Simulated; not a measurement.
Entries from a set of simulations; values are calculated unless marked as measured.

## Stack of 1T-SnS2 under 1T-HfS2, upper layer turned by 180° in a perpendicular field

The cell holds 6 atoms: 4 S, 1 Sn and 1 Hf. Cell: a = 3.640 Å, b = 3.640 Å, c = 26.842 Å, α = 90.0°, β = 90.0°, γ = 120.0°. Regions: layer 1: 1T-SnS2, 3 atoms (2 S and 1 Sn); layer 2: 1T-HfS2, 3 atoms (2 S and 1 Hf). Vacuum lies along c.

```
method                                     : plane-wave DFT, PBE-D3(BJ), built-in PAW (and 1 further level or step)
program                                    : unnamed code
settings of one run                        : cutoff 420 eV, 18×18×1 k-mesh, smearing width 0.02585 eV, 2 layers, stack of 1T-SnS2 under 1T-HfS2, upper layer turned by 180°, PAW set soft 2
cost                                       : 12 runs, 12 min in all on 4 threads of Intel Xeon at 2.50GHz (Skylake/Cascade Lake), shared host (the runs of this entry)
notes                                      : The program’s warnings: xc potential rough in thin density. Semilocal functionals give gaps that are too small, and excitons are not included. Spin-orbit coupling is left out, which matters for the bands of elements this heavy.
gap without field                          : 1.17 eV
ionisation energy, upper face              : 6.40 eV
electron affinity, upper face              : 5.23 eV
step between the vacuum levels             : -0.0567 eV
equivalent conductor thickness, atoms held : 9.58 Å
```

The induced dipole equals that of a perfect conductor 9.58 Å thick, while the outer atoms lie 8.84 Å apart; an out-of-plane ε follows only once a thickness t is chosen, by 1 − 1/ε = 9.58 Å / t. The two faces differ: the vacuum level above lies 0.06 eV lower than the one below.

[Logs are printed without paths, hosts, clocks, repeated set-up lines and the standing remarks that a program may print on its own settings, such as how far it seeks lower states.]

[Hosts, paths, dates, database ids (printed as entryN), source tags and the programs' standing remarks are cut or masked in the printed files.]

[Maps of the electrostatic potential energy from the program leave out the sawtooth potential of an applied field or a dipole correction, so their vacuum need not be flat; planar profiles and work functions include it.]
